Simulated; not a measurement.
## Fe(100): dipole of the cell against applied field, fitted and tested on a withheld row

System: Fe(100), 9 Fe in the cell. Cell as run: a = 2.870, b = 2.870, c = 29.480 Å, angles 90.0, 90.0, 90.0°, 9 atoms. From the study “How Fe(100) screens a field”.

Method: plane-wave DFT, PBE, built-in PAW; screening of a field by a metal slab. The program's warnings: xc potential rough in thin density. The atoms are held at bulk positions with the tabulated experimental lattice constant.

Computed values, one withheld:

```tsv
applied field (V/Å)	dipole of the cell (e·Å)
-0.2	?
-0.1	-0.0682
-0.05	-0.0341
0	0.0000
0.05	0.0341
0.1	0.0682
0.2	0.1365
0.4	0.2735
```

Q: Fit the rows given and predict the dipole of the cell at applied field = -0.2 V/Å.

**Law.** In a weak field the induced dipole is proportional to the field, so the points should lie on a straight line whose intercept is the permanent dipole. In symbols, p = c0 + c1 F, with dipole of the cell in e·Å.

**Fit.** Least squares on 7 rows: the means are 0.0857143 for F and 0.0585714 for the value; the sums about the means are Sxx = 0.173571 and Sxy = 0.118607. So c1 = Sxy/Sxx = 0.683333 and c0 = 0.0585714 − c1 × 0.0857143 = 0.

```tsv
applied field (V/Å)	computed	fit	computed − fit
-0.1	-0.0682	-0.06833	0.00013
-0.05	-0.0341	-0.03417	0.00007
0	0.0000	0.00000	0.00000
0.05	0.0341	0.03417	-0.00007
0.1	0.0682	0.06833	-0.00013
0.2	0.1365	0.13667	-0.00017
0.4	0.2735	0.27333	0.00017
```

The slope, 0.683 e Å²/V, is the response of the cell; times 14.40 eV Å it is a polarisability volume α of 9.84 Å³. Over the cell's area of 8.237 Å², 4πα/A = 15 Å, which in a slab model is d (1 − 1/ε).

**Prediction.** At applied field = -0.2 V/Å the law predicts -0.13667 e·Å. The computed value is -0.1365 e·Å, 0.00017 above the prediction (0.1 % of it). The row lies beyond the fitted rows, so this is an extrapolation. The miss is 1.4 times the rms residual of the fit, 0.00012.

Measured cost of this study's runs, whether or not they are used above (SCF, PBE, spin-polarised, Fe, 9 atoms, k-mesh 18×18×1, cutoff 420 eV): 8 runs, 5.4 to 5.6 min each, on 4 threads of Arm Neoverse N1, shared host.

[Logs are printed without paths, hosts, clocks, repeated set-up lines and the standing remarks that a program may print on its own settings, such as how far it seeks lower states.]

[Hosts, paths, dates, database ids (printed as entryN), source tags and the programs' standing remarks are cut or masked in the printed files.]

[Maps of the electrostatic potential energy from the program leave out the sawtooth potential of an applied field or a dipole correction, so their vacuum need not be flat; planar profiles and work functions include it.]
